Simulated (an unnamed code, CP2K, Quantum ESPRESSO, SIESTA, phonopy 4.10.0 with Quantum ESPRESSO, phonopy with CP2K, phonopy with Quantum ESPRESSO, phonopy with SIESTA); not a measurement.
# RbZnBr3 (Pm-3m): frozen phonons in the unit cell

Is this structure of RbZnBr3 (Pm-3m) stable at the zone centre, and do the programs agree?

Program: Quantum ESPRESSO 7.5. Level of theory: DFT PBE, scalar-relativistic, plane waves, JTH PAW pseudopotentials (first level). Results are calculated unless marked as measured.

The structure was built from a prototype and need not be the compound's stable phase.

### Step 1. The structure

It takes space group Pm-3m (No. 221, cubic). Conventional cell: a = 5.238 Å, b = 5.238 Å, c = 5.238 Å, α = 90.00°, β = 90.00°, γ = 90.00°. Nearest to Rb lie 12 Br at 3.70 Å. Nearest to Zn lie 6 Br at 2.62 Å. Nearest to Br lie 2 Zn at 2.62 Å and 4 Rb at 3.70 Å. Farther neighbours and most contacts between anions are not listed.

Structure file:

```cif
data_structure
_symmetry_space_group_name_H-M 'P 1'
_symmetry_Int_Tables_number 1
_cell_length_a 5.2380
_cell_length_b 5.2380
_cell_length_c 5.2380
_cell_angle_alpha 90.000
_cell_angle_beta 90.000
_cell_angle_gamma 90.000
_cell_volume 143.71
loop_
_atom_site_label
_atom_site_type_symbol
_atom_site_fract_x
_atom_site_fract_y
_atom_site_fract_z
_atom_site_occupancy
Rb1 Rb 0.00000 0.00000 0.00000 1
Zn2 Zn 0.50000 0.50000 0.50000 1
Br3 Br 0.50000 0.50000 0.00000 1
Br4 Br 0.50000 0.00000 0.50000 1
Br5 Br 0.00000 0.50000 0.50000 1
```

### Step 2. A first look

A cheap run with smearing and empty bands tells whether the crystal has a gap, which sets the smearing width and the k meshes later on.

This step: DFT PBE, scalar-relativistic, plane waves, PAW; PAW set soft_1 (unnamed code).

input.yaml

```yaml
crystal:
  lattice:
    - [5.238, 0.0, 0.0]
    - [0.0, 5.238, 0.0]
    - [0.0, 0.0, 5.238]
  atoms:
    - { symbol: Rb, position: [0.0, 0.0, 0.0] }
    - { symbol: Zn, position: [0.5, 0.5, 0.5] }
    - { symbol: Br, position: [0.5, 0.5, 0.0] }
    - { symbol: Br, position: [0.5, 0.0, 0.5] }
    - { symbol: Br, position: [0.0, 0.5, 0.5] }
kpoints:
  mp_grid: { grid: [4, 4, 4] }
hamiltonian:
  xc: pbe
  pseudopotentials: { kind: paw, paw: { folder: soft_1 } }
scf:
  occupations: { method: gaussian, width: 0.1 }
output:
  forces: true
  stress: true
  eigenvalues: true
```

On the command line:

```console
> dft run input.yaml --threads 4 --pin off --max-ram 9216MiB --backend cpu --events-out ev --progress --plain --runs-dir out
```

Numbers of over 12 decimals in the logs are rounded to 6 here.

Output:

```text
Engine: dft, aarch64-unknown-linux-gnu
Pseudopotentials: kind: paw
Pseudopotential: Rb, paw, valence charge 9, recommended cutoff 420 eV (normal), soft_1/Rb.paw
Pseudopotential: Zn, paw, valence charge 12, recommended cutoff 420 eV (normal), soft_1/Zn.paw
Pseudopotential: Br, paw, valence charge 7, recommended cutoff 420 eV (normal), soft_1/Br.paw
Functional definition: PBE
  parameter kappa = 0.804
  parameter beta = 0.066725
  exchange = pbe_x(kappa = kappa, mu = beta*pi^2/3)
  correlation = pbe_c(beta = beta)
Crystal: 5 atoms, lattice volume = 143.713 Å³
Basis set: ecut = 420 eV, 2801 PW (Γ), exchange–correlation on 72×72×72 points (8 copies of the dense FFT grid, shifted against one another)
Bands: 26, of which v1, the nominal top of the filled ones, is band 21 counted from 1 (20 counted from 0)
Symmetry: 48 space group operations
Space group: Pm-3m (ITA 221), of the structure as read, at distance tolerance 5.2e-5 Å
[...]
--- Forces (eV/Å), atoms counted from 1 ---
  atom   1  Rb     0.00000000    -0.00000000     0.00000000
  atom   2  Zn     0.00000000     0.00000000     0.00000000
  atom   3  Br     0.00000000     0.00000000    -0.00000000
  atom   4  Br    -0.00000000    -0.00000000     0.00000000
  atom   5  Br     0.00000000    -0.00000000     0.00000000
  max |Σ_I F_I| component: 7.05e-29 eV/Å
--- Stress (GPa, compression-positive) ---
        1.495273      -0.000000       0.000000
        0.000000       1.495273       0.000000
        0.000000       0.000000       1.495273
  P = ⅓ Tr σ = 1.4953 GPa (14.953 kbar)
--- Band table (eV; the first three rows and the last of 10) ---
  k-point 0: bands = [... 17 lower, 2.7133, 3.0916, 3.0916, 3.0916, 3.7829, 8.2744, 9.5201, 9.5201, ... 1 higher]
  k-point 1: bands = [... 17 lower, 2.5893, 2.5893, 2.9659, 2.9659, 5.2846, 9.0968, 9.9893, 10.2430, ... 1 higher]
  k-point 2: bands = [... 17 lower, 2.4348, 2.4348, 2.8677, 2.8677, 6.9719, 9.9995, 10.4658, 11.0191, ... 1 higher]
  k-point 9: bands = [... 17 lower, 3.3084, 3.5700, 3.5700, 3.5700, 8.7268, 8.7268, 8.7268, 9.3910, ... 1 higher]
[key lines of the parts left out:]
SCF converged after 9 iterations
Free energy (F): -14941.712662 eV
Fermi energy:    3.714120 eV
```

It took 0.83 s on 4 threads of Arm Neoverse V2, shared host; peak memory 0.41 GiB.

Numbers from this step:

| Property | Result |
| --- | --- |
| pressure | 1.495 GPa |
| volume per atom | 28.74 Å³ |
| gap on the k-mesh | 0.2129 eV |

A gap of 0.21 eV on this mesh is too small to trust, so smearing is kept; the start stands at 1.5 GPa.

### Step 3. Relaxing the cell, Quantum ESPRESSO PBE

A level has its own equilibrium cell, which is sought here; levels that aren't relaxed below take the first one's cell. Plane waves with JTH PAW potentials: the basis doesn't move with the atoms and converges with the cutoff.

This step: DFT PBE, scalar-relativistic, plane waves, JTH PAW pseudopotentials (Quantum ESPRESSO 7.5).

relax.py

```python
import os
import numpy as np
from ase.io import read, write
from ase.calculators.espresso import Espresso, EspressoProfile
from ase.constraints import FixSymmetry
from ase.optimize import BFGS
from ase.filters import FrechetCellFilter

def calculator(label):
    return Espresso(profile=EspressoProfile(command='mpirun -n 4 pw.x -nk 4', pseudo_dir=os.path.abspath('pseudo')), directory=label,
                    pseudopotentials={'Rb': 'Rb.upf', 'Zn': 'Zn.upf', 'Br': 'Br.upf'}, kpts=(6, 6, 6),
                    input_data=dict(ecutwfc=68.0, ecutrho=340.0, occupations='smearing', smearing='fd', degauss=0.00735, conv_thr=1e-10,
                                    mixing_beta=0.7, electron_maxstep=200, tprnfor=True, tstress=True))

atoms = read('POSCAR')
atoms.set_constraint(FixSymmetry(atoms, symprec=1e-3))
atoms.calc = calculator('relax')
opt = BFGS(FrechetCellFilter(atoms), trajectory='relax.traj')
if not opt.run(fmax=0.002, steps=80):
    raise RuntimeError('relaxation not converged')
print('cell', atoms.cell.cellpar().round(4), 'volume per atom', round(atoms.get_volume() / len(atoms), 4))
```

POSCAR

```
Rb Zn Br
 1.0000000000000000
     5.2380000000000004    0.0000000000000000    0.0000000000000000
     0.0000000000000000    5.2380000000000004    0.0000000000000000
     0.0000000000000000    0.0000000000000000    5.2380000000000004
 Rb  Zn  Br 
   1   1   3
Direct
  0.0000000000000000  0.0000000000000000  0.0000000000000000
  0.5000000000000000  0.5000000000000000  0.5000000000000000
  0.5000000000000000  0.5000000000000000  0.0000000000000000
  0.5000000000000000  0.0000000000000000  0.5000000000000000
  0.0000000000000000  0.5000000000000000  0.5000000000000000
```

On the command line:

```console
> python relax.py
```

Output:

```text
[clock times left out]
Step          Energy          fmax
BFGS:    0   -14929.499414        0.275356
BFGS:    1   -14929.502524        0.260135
BFGS:    2   -14929.532631        0.032306
BFGS:    3   -14929.533142        0.000194
cell [ 5.3232  5.3232  5.3232 90.     90.     90.    ] volume per atom 30.1685
```

The steps of the relaxation:

| step | energy less that of the first step (eV) | volume (Å³) |
| --- | --- | --- |
| 1 | 0.0000 | 143.71 |
| 2 | -0.0031 | 144.05 |
| 3 | -0.0332 | 149.98 |
| 4 | -0.0337 | 150.84 |

| conventional cell, symmetrised | before | after | change |
| --- | --- | --- | --- |
| a (Å) | 5.238 | 5.323 | +1.6 % |
| b (Å) | 5.238 | 5.323 | +1.6 % |
| c (Å) | 5.238 | 5.323 | +1.6 % |
| volume (Å³/atom) | 28.74 | 30.17 | +5.0 % |

Final coordinates:

```cif
data_structure
_symmetry_space_group_name_H-M 'P 1'
_symmetry_Int_Tables_number 1
_cell_length_a 5.3232
_cell_length_b 5.3232
_cell_length_c 5.3232
_cell_angle_alpha 90.000
_cell_angle_beta 90.000
_cell_angle_gamma 90.000
_cell_volume 150.84
loop_
_atom_site_label
_atom_site_type_symbol
_atom_site_fract_x
_atom_site_fract_y
_atom_site_fract_z
_atom_site_occupancy
Rb1 Rb 0.00000 0.00000 0.00000 1
Zn2 Zn 0.50000 0.50000 0.50000 1
Br3 Br 0.50000 0.50000 0.00000 1
Br4 Br 0.50000 0.00000 0.50000 1
Br5 Br 0.00000 0.50000 0.50000 1
```

Numbers from this step:

```
volume per atom : 30.17 Å³
```

The cutoff is raised for this step, since the stress converges more slowly than the forces and a low one would shrink the cell.

### Step 4. Displaced cells, Quantum ESPRESSO PBE (own cell)

At the zone centre all cells move alike, so single atoms of the unit cell are moved, by 0.02 Å along the few directions that symmetry leaves unlike.

forces.py

```python
import os
import numpy as np
from ase.io import read, write
from ase.calculators.espresso import Espresso, EspressoProfile
from glob import glob

def calculator(label):
    return Espresso(profile=EspressoProfile(command='mpirun -n 4 pw.x -nk 4', pseudo_dir=os.path.abspath('pseudo')), directory=label,
                    pseudopotentials={'Rb': 'Rb.upf', 'Zn': 'Zn.upf', 'Br': 'Br.upf'}, kpts=(6, 6, 6),
                    input_data=dict(ecutwfc=50.0, ecutrho=250.0, occupations='smearing', smearing='fd', degauss=0.00735, conv_thr=1e-10,
                                    mixing_beta=0.7, electron_maxstep=200, tprnfor=True, tstress=False))

forces = []
for name in sorted(glob('POSCAR-*')):
    atoms = read(name, format='vasp')
    atoms.calc = calculator(name.replace('POSCAR', 'disp'))
    forces.append(atoms.get_forces())
    print(name, 'energy', round(atoms.get_potential_energy(), 6), 'eV  largest force', round(float(abs(forces[-1]).max()), 5), 'eV/A', flush=True)
np.save('forces.npy', np.array(forces))
```

POSCAR

```
Rb Zn Br
 1.0000000000000000
     5.3232223000000003    0.0000000000000000    0.0000000000000000
     0.0000000000000000    5.3232223000000003    0.0000000000000000
     0.0000000000000000    0.0000000000000000    5.3232223000000003
 Rb  Zn  Br 
   1   1   3
Direct
  0.0000000000000000  0.0000000000000000  0.0000000000000000
  0.5000000000000000  0.5000000000000000  0.5000000000000000
  0.5000000000000000  0.5000000000000000  0.0000000000000000
  0.5000000000000000  0.0000000000000000  0.5000000000000000
  0.0000000000000000  0.5000000000000000  0.5000000000000000
```

displace.py

```python
import phonopy
from phonopy.interface.calculator import read_crystal_structure, write_supercells_with_displacements

cell, info = read_crystal_structure('POSCAR', interface_mode='vasp')
ph = phonopy.Phonopy(cell, supercell_matrix=[1, 1, 1], primitive_matrix='P')
ph.generate_displacements(distance=0.02)
write_supercells_with_displacements('vasp', ph.supercell, ph.supercells_with_displacements)
ph.save('phonopy_disp.yaml')
print(len(ph.supercells_with_displacements), 'displaced supercells of', len(ph.supercell), 'atoms')
```

On the command line:

```console
> python displace.py
> python forces.py
```

Output:

```text
POSCAR-001 energy -14929.534378 eV  largest force 0.0123 eV/A
POSCAR-002 energy -14929.53446 eV  largest force 0.01044 eV/A
POSCAR-003 energy -14929.534131 eV  largest force 0.03958 eV/A
```

The largest force components lie between 0.010 and 0.040 eV/Å. The forces are taken at 50 Ry, well under the cutoff of the relaxation, so they carry a larger basis error.

### Step 5. From forces to phonons, Quantum ESPRESSO PBE (own cell)

Forces over shifts give the constants, symmetry fills in the rest, and the drift of the forces is removed so that the acoustic modes vanish at Γ.

phonons.py

```python
import numpy as np
import phonopy

ph = phonopy.load('phonopy_disp.yaml', produce_fc=False, is_nac=False)
f = np.load('forces.npy')
ph.forces = f - f.mean(axis=1, keepdims=True)
ph.produce_force_constants()
ph.symmetrize_force_constants()
ph.run_qpoints([[0, 0, 0]])
print('THz', np.round(ph.qpoints.frequencies[0], 3))
ph.set_irreps([0, 0, 0], degeneracy_tolerance=0.05)
ph.show_irreps()
```

On the command line:

```console
> python phonons.py
```

Output:

```text
THz [-0.79  -0.79  -0.79  -0.    -0.     0.     1.512  1.512  1.512  1.515
  1.515  1.515  3.464  3.464  3.464]

-------------------------------
  Irreducible representations
-------------------------------
q-point: [0. 0. 0.]
Point group: m-3m
Point group at q-point: m-3m

Original rotation matrices:

     1         2         3         4         5         6
 --------  --------  --------  --------  --------  --------
  1  0  0  -1  0  0   0 -1  0   0  1  0  -1  0  0   1  0  0
  0  1  0   0 -1  0   1  0  0  -1  0  0   0 -1  0   0  1  0
  0  0  1   0  0 -1   0  0  1   0  0 -1   0  0  1   0  0 -1

     7         8         9        10        11        12
 --------  --------  --------  --------  --------  --------
  0  1  0   0 -1  0   1  0  0  -1  0  0   0 -1  0   0  1  0
 -1  0  0   1  0  0   0 -1  0   0  1  0  -1  0  0   1  0  0
  0  0  1   0  0 -1   0  0 -1   0  0  1   0  0 -1   0  0  1

    13        14        15        16        17        18
 --------  --------  --------  --------  --------  --------
 -1  0  0   1  0  0   0  1  0   0 -1  0   0  0  1   0  0 -1
  0  1  0   0 -1  0   1  0  0  -1  0  0   1  0  0  -1  0  0
  0  0 -1   0  0  1   0  0 -1   0  0  1   0  1  0   0 -1  0

    19        20        21        22        23        24
 --------  --------  --------  --------  --------  --------
  0  0  1   0  0 -1   0  0  1   0  0 -1   0  0  1   0  0 -1
  0 -1  0   0  1  0  -1  0  0   1  0  0   0  1  0   0 -1  0
  1  0  0  -1  0  0   0 -1  0   0  1  0  -1  0  0   1  0  0

    25        26        27        28        29        30
 --------  --------  --------  --------  --------  --------
  0  0 -1   0  0  1   0  0 -1   0  0  1   0  0 -1   0  0  1
  1  0  0  -1  0  0   0 -1  0   0  1  0  -1  0  0   1  0  0
  0 -1  0   0  1  0  -1  0  0   1  0  0   0  1  0   0 -1  0

    31        32        33        34        35        36
 --------  --------  --------  --------  --------  --------
  0  0 -1   0  0  1   0  1  0   0 -1  0   1  0  0  -1  0  0
[...]
37        38        39        40        41        42
 --------  --------  --------  --------  --------  --------
[...]
43        44        45        46        47        48
 --------  --------  --------  --------  --------  --------
[...]
Transformation matrix:

 1.000  0.000  0.000
 0.000  1.000  0.000
 0.000  0.000  1.000

Rotation matrices after transformation matrix:

     E         i        C4        S4       C4^2       sgh
 --------  --------  --------  --------  --------  --------
[...]
C4        S4       C4^2       sgh       C2        sgd
 --------  --------  --------  --------  --------  --------
[...]
C4^2       sgh       C2        sgd       C3        S6
 --------  --------  --------  --------  --------  --------
[...]
C2        sgd       C3        S6        C4        S4
 --------  --------  --------  --------  --------  --------
[...]
C3        S6        C2        sgd       C3        S6
 --------  --------  --------  --------  --------  --------
[...]
C4        S4        C3        S6        C4        S4
 --------  --------  --------  --------  --------  --------
[...]
0  1  0   0 -1  0   0  0  1   0  0 -1   0  0  1   0  0 -1
  1  0  0  -1  0  0   1  0  0  -1  0  0   0 -1  0   0  1  0

    C3        S6        C2        sgd       C3        S6
 --------  --------  --------  --------  --------  --------
  0 -1  0   0  1  0  -1  0  0   1  0  0   0 -1  0   0  1  0
  0  0  1   0  0 -1   0  0  1   0  0 -1   0  0 -1   0  0  1
 -1  0  0   1  0  0   0  1  0   0 -1  0   1  0  0  -1  0  0

    C2        sgd       C3        S6        C4        S4
 --------  --------  --------  --------  --------  --------
 -1  0  0   1  0  0   0  1  0   0 -1  0   1  0  0  -1  0  0
  0  0 -1   0  0  1   0  0 -1   0  0  1   0  0 -1   0  0  1
  0 -1  0   0  1  0  -1  0  0   1  0  0   0  1  0   0 -1  0

Character table:

  1 (  -0.790): T1u
    ( 3,   0.0) ( 3, 180.0) ( 1,   0.0) ( 1, 180.0) ( 1, 180.0) ( 1,   0.0)
    ( 1,   0.0) ( 1, 180.0) ( 1, 180.0) ( 1,   0.0) ( 1, 180.0) ( 1,   0.0)
    ( 1, 180.0) ( 1,   0.0) ( 1, 180.0) ( 1,   0.0) ( 0,   0.0) ( 0,   0.0)
    ( 1, 180.0) ( 1,   0.0) ( 0,   0.0) ( 0,   0.0) ( 1,   0.0) ( 1, 180.0)
    ( 0,   0.0) ( 0,   0.0) ( 1, 180.0) ( 1,   0.0) ( 0,   0.0) ( 0,   0.0)
    ( 1,   0.0) ( 1, 180.0) ( 0,   0.0) ( 0,   0.0) ( 1,   0.0) ( 1, 180.0)
    ( 0,   0.0) ( 0,   0.0) ( 1, 180.0) ( 1,   0.0) ( 0,   0.0) ( 0,   0.0)
    ( 1, 180.0) ( 1,   0.0) ( 0,   0.0) ( 0,   0.0) ( 1,   0.0) ( 1, 180.0)

  4 (  -0.000): T1u
    ( 3,   0.0) ( 3, 180.0) ( 1,   0.0) ( 1, 180.0) ( 1, 180.0) ( 1,   0.0)
    ( 1,   0.0) ( 1, 180.0) ( 1, 180.0) ( 1,   0.0) ( 1, 180.0) ( 1,   0.0)
    ( 1, 180.0) ( 1,   0.0) ( 1, 180.0) ( 1,   0.0) ( 0,   0.0) ( 0,   0.0)
    ( 1, 180.0) ( 1,   0.0) ( 0,   0.0) ( 0,   0.0) ( 1,   0.0) ( 1, 180.0)
    ( 0,   0.0) ( 0,   0.0) ( 1, 180.0) ( 1,   0.0) ( 0,   0.0) ( 0,   0.0)
    ( 1,   0.0) ( 1, 180.0) ( 0,   0.0) ( 0,   0.0) ( 1,   0.0) ( 1, 180.0)
    ( 0,   0.0) ( 0,   0.0) ( 1, 180.0) ( 1,   0.0) ( 0,   0.0) ( 0,   0.0)
    ( 1, 180.0) ( 1,   0.0) ( 0,   0.0) ( 0,   0.0) ( 1,   0.0) ( 1, 180.0)

  7 (   1.512): Not found. Try adjusting tolerance value in IRREPS.
[...]
13 (   3.464): T1u
    ( 3,   0.0) ( 3, 180.0) ( 1,   0.0) ( 1, 180.0) ( 1, 180.0) ( 1,   0.0)
    ( 1,   0.0) ( 1, 180.0) ( 1, 180.0) ( 1,   0.0) ( 1, 180.0) ( 1,   0.0)
    ( 1, 180.0) ( 1,   0.0) ( 1, 180.0) ( 1,   0.0) ( 0,   0.0) ( 0,   0.0)
    ( 1, 180.0) ( 1,   0.0) ( 0,   0.0) ( 0,   0.0) ( 1,   0.0) ( 1, 180.0)
    ( 0,   0.0) ( 0,   0.0) ( 1, 180.0) ( 1,   0.0) ( 0,   0.0) ( 0,   0.0)
    ( 1,   0.0) ( 1, 180.0) ( 0,   0.0) ( 0,   0.0) ( 1,   0.0) ( 1, 180.0)
    ( 0,   0.0) ( 0,   0.0) ( 1, 180.0) ( 1,   0.0) ( 0,   0.0) ( 0,   0.0)
    ( 1, 180.0) ( 1,   0.0) ( 0,   0.0) ( 0,   0.0) ( 1,   0.0) ( 1, 180.0)
```

Numbers from this step:

* highest optical zone-centre mode (no LO-TO term): 115.5 cm⁻¹
* lowest optical zone-centre mode: -26.34 cm⁻¹

No LO-TO term; unit eigenvectors of the mass-weighted matrix. The modes at Γ (shares of kinetic energy by element, %) (negative means imaginary):

| mode | frequency (cm⁻¹) | Rb % | Zn % | Br % |
| --- | --- | --- | --- | --- |
| 1 | -26.3 | 0 | 75 | 25 |
| 2 | -26.3 | 0 | 75 | 25 |
| 3 | -26.3 | 0 | 75 | 25 |
| 4 | 0.0 | 22 | 17 | 61 |
| 5 | 0.0 | 22 | 17 | 61 |
| 6 | 0.0 | 22 | 17 | 61 |
| 7 | 50.4 | 0 | 0 | 100 |
| 8 | 50.4 | 0 | 0 | 100 |
| 9 | 50.4 | 0 | 0 | 100 |
| 10 | 50.5 | 78 | 4 | 18 |
| 11 | 50.5 | 78 | 4 | 18 |
| 12 | 50.5 | 78 | 4 | 18 |
| 13 | 115.5 | 0 | 4 | 96 |
| 14 | 115.5 | 0 | 4 | 96 |
| 15 | 115.5 | 0 | 4 | 96 |

Displacements in mode 1 (-26.3 cm⁻¹), the largest set to 1:
```
Rb1  0.00  0.00  0.00
Zn2 -0.02  1.00 -0.27
Br3  0.01 -0.36  0.03
Br4  0.01 -0.10  0.10
Br5  0.00 -0.36  0.10
```

Displacements in mode 14 (115.5 cm⁻¹), the largest set to 1:
```
Rb1  0.00  0.03  0.06
Zn2  0.00 -0.10 -0.25
Br3  0.00 -0.17  1.00
Br4  0.00  0.40 -0.43
Br5  0.00 -0.17 -0.43
```

The lowest optical mode at Γ is imaginary, 26i cm⁻¹.

### Step 6. Displaced cells, SIESTA PBE DZP

Strictly confined atomic orbitals (DZP) keep the basis small; forces then carry an error of the basis and a ripple from the real-space grid.

This step: DFT PBE, numerical atomic orbitals (DZP), PseudoDojo norm-conserving pseudopotentials converted to PSML (SIESTA 5.4.2).

forces.py

```python
import os
import numpy as np
from ase.io import read, write
from ase.units import Rydberg
from ase.calculators.siesta import Siesta
from ase.calculators.siesta.parameters import Species
from glob import glob

def calculator(label):
    return Siesta(label='siesta', directory=label, command='mpirun -n 4 siesta < PREFIX.fdf > PREFIX.out', xc='PBE', basis_set='DZP',
                  energy_shift=0.02 * Rydberg, mesh_cutoff=800 * Rydberg, spin='non-polarized', pseudo_path=os.path.abspath('pseudo'), symlink_pseudos=True,
                  species=[Species(symbol=e, basis_set='DZP', pseudopotential=e + '.psml') for e in ['Rb', 'Zn', 'Br']],
                  fdf_arguments={'kgrid.MonkhorstPack': ['6 0 0 0.0', '0 6 0 0.0', '0 0 6 0.0'], 'SCF.DM.Tolerance': 1e-6, 'MaxSCFIterations': 200, 'SCF.MustConverge': True,
                                 'ElectronicTemperature': '0.1 eV', 'SCF.Mixer.Weight': 0.2, 'SCF.Mixer.History': 8, 'Diag.ParallelOverK': True,
                                 'Grid.CellSampling': ['0.5 0.5 0.0', '0.5 0.0 0.5', '0.0 0.5 0.5']})

forces = []
for name in sorted(glob('POSCAR-*')):
    atoms = read(name, format='vasp')
    atoms.calc = calculator(name.replace('POSCAR', 'disp'))
    forces.append(atoms.get_forces())
    print(name, 'energy', round(atoms.get_potential_energy(), 6), 'eV  largest force', round(float(abs(forces[-1]).max()), 5), 'eV/A', flush=True)
np.save('forces.npy', np.array(forces))
```

POSCAR is that of step 4.

displace.py is that of step 4.

On the command line:

```console
> python displace.py
> python forces.py
```

Output:

```text
POSCAR-001 energy -7706.450633 eV  largest force 0.02296 eV/A
POSCAR-002 energy -7706.450856 eV  largest force 0.0143 eV/A
POSCAR-003 energy -7706.450492 eV  largest force 0.04146 eV/A
```

Numbers from this step:

- net force left over, by displaced cell: 2.90e-4, 4.30e-4, 1.20e-4 eV/Å

The largest force components lie between 0.014 and 0.041 eV/Å.

[end of part 1 of 3]

[Host names and launcher messages were left out of these logs when they were recorded.]

[Logs are printed without paths, hosts, clocks, repeated set-up lines and the standing remarks that a program may print on its own settings, such as how far it seeks lower states.]

[Hosts, paths, dates, database ids (printed as entryN), source tags and the programs' standing remarks are cut or masked in the printed files.]
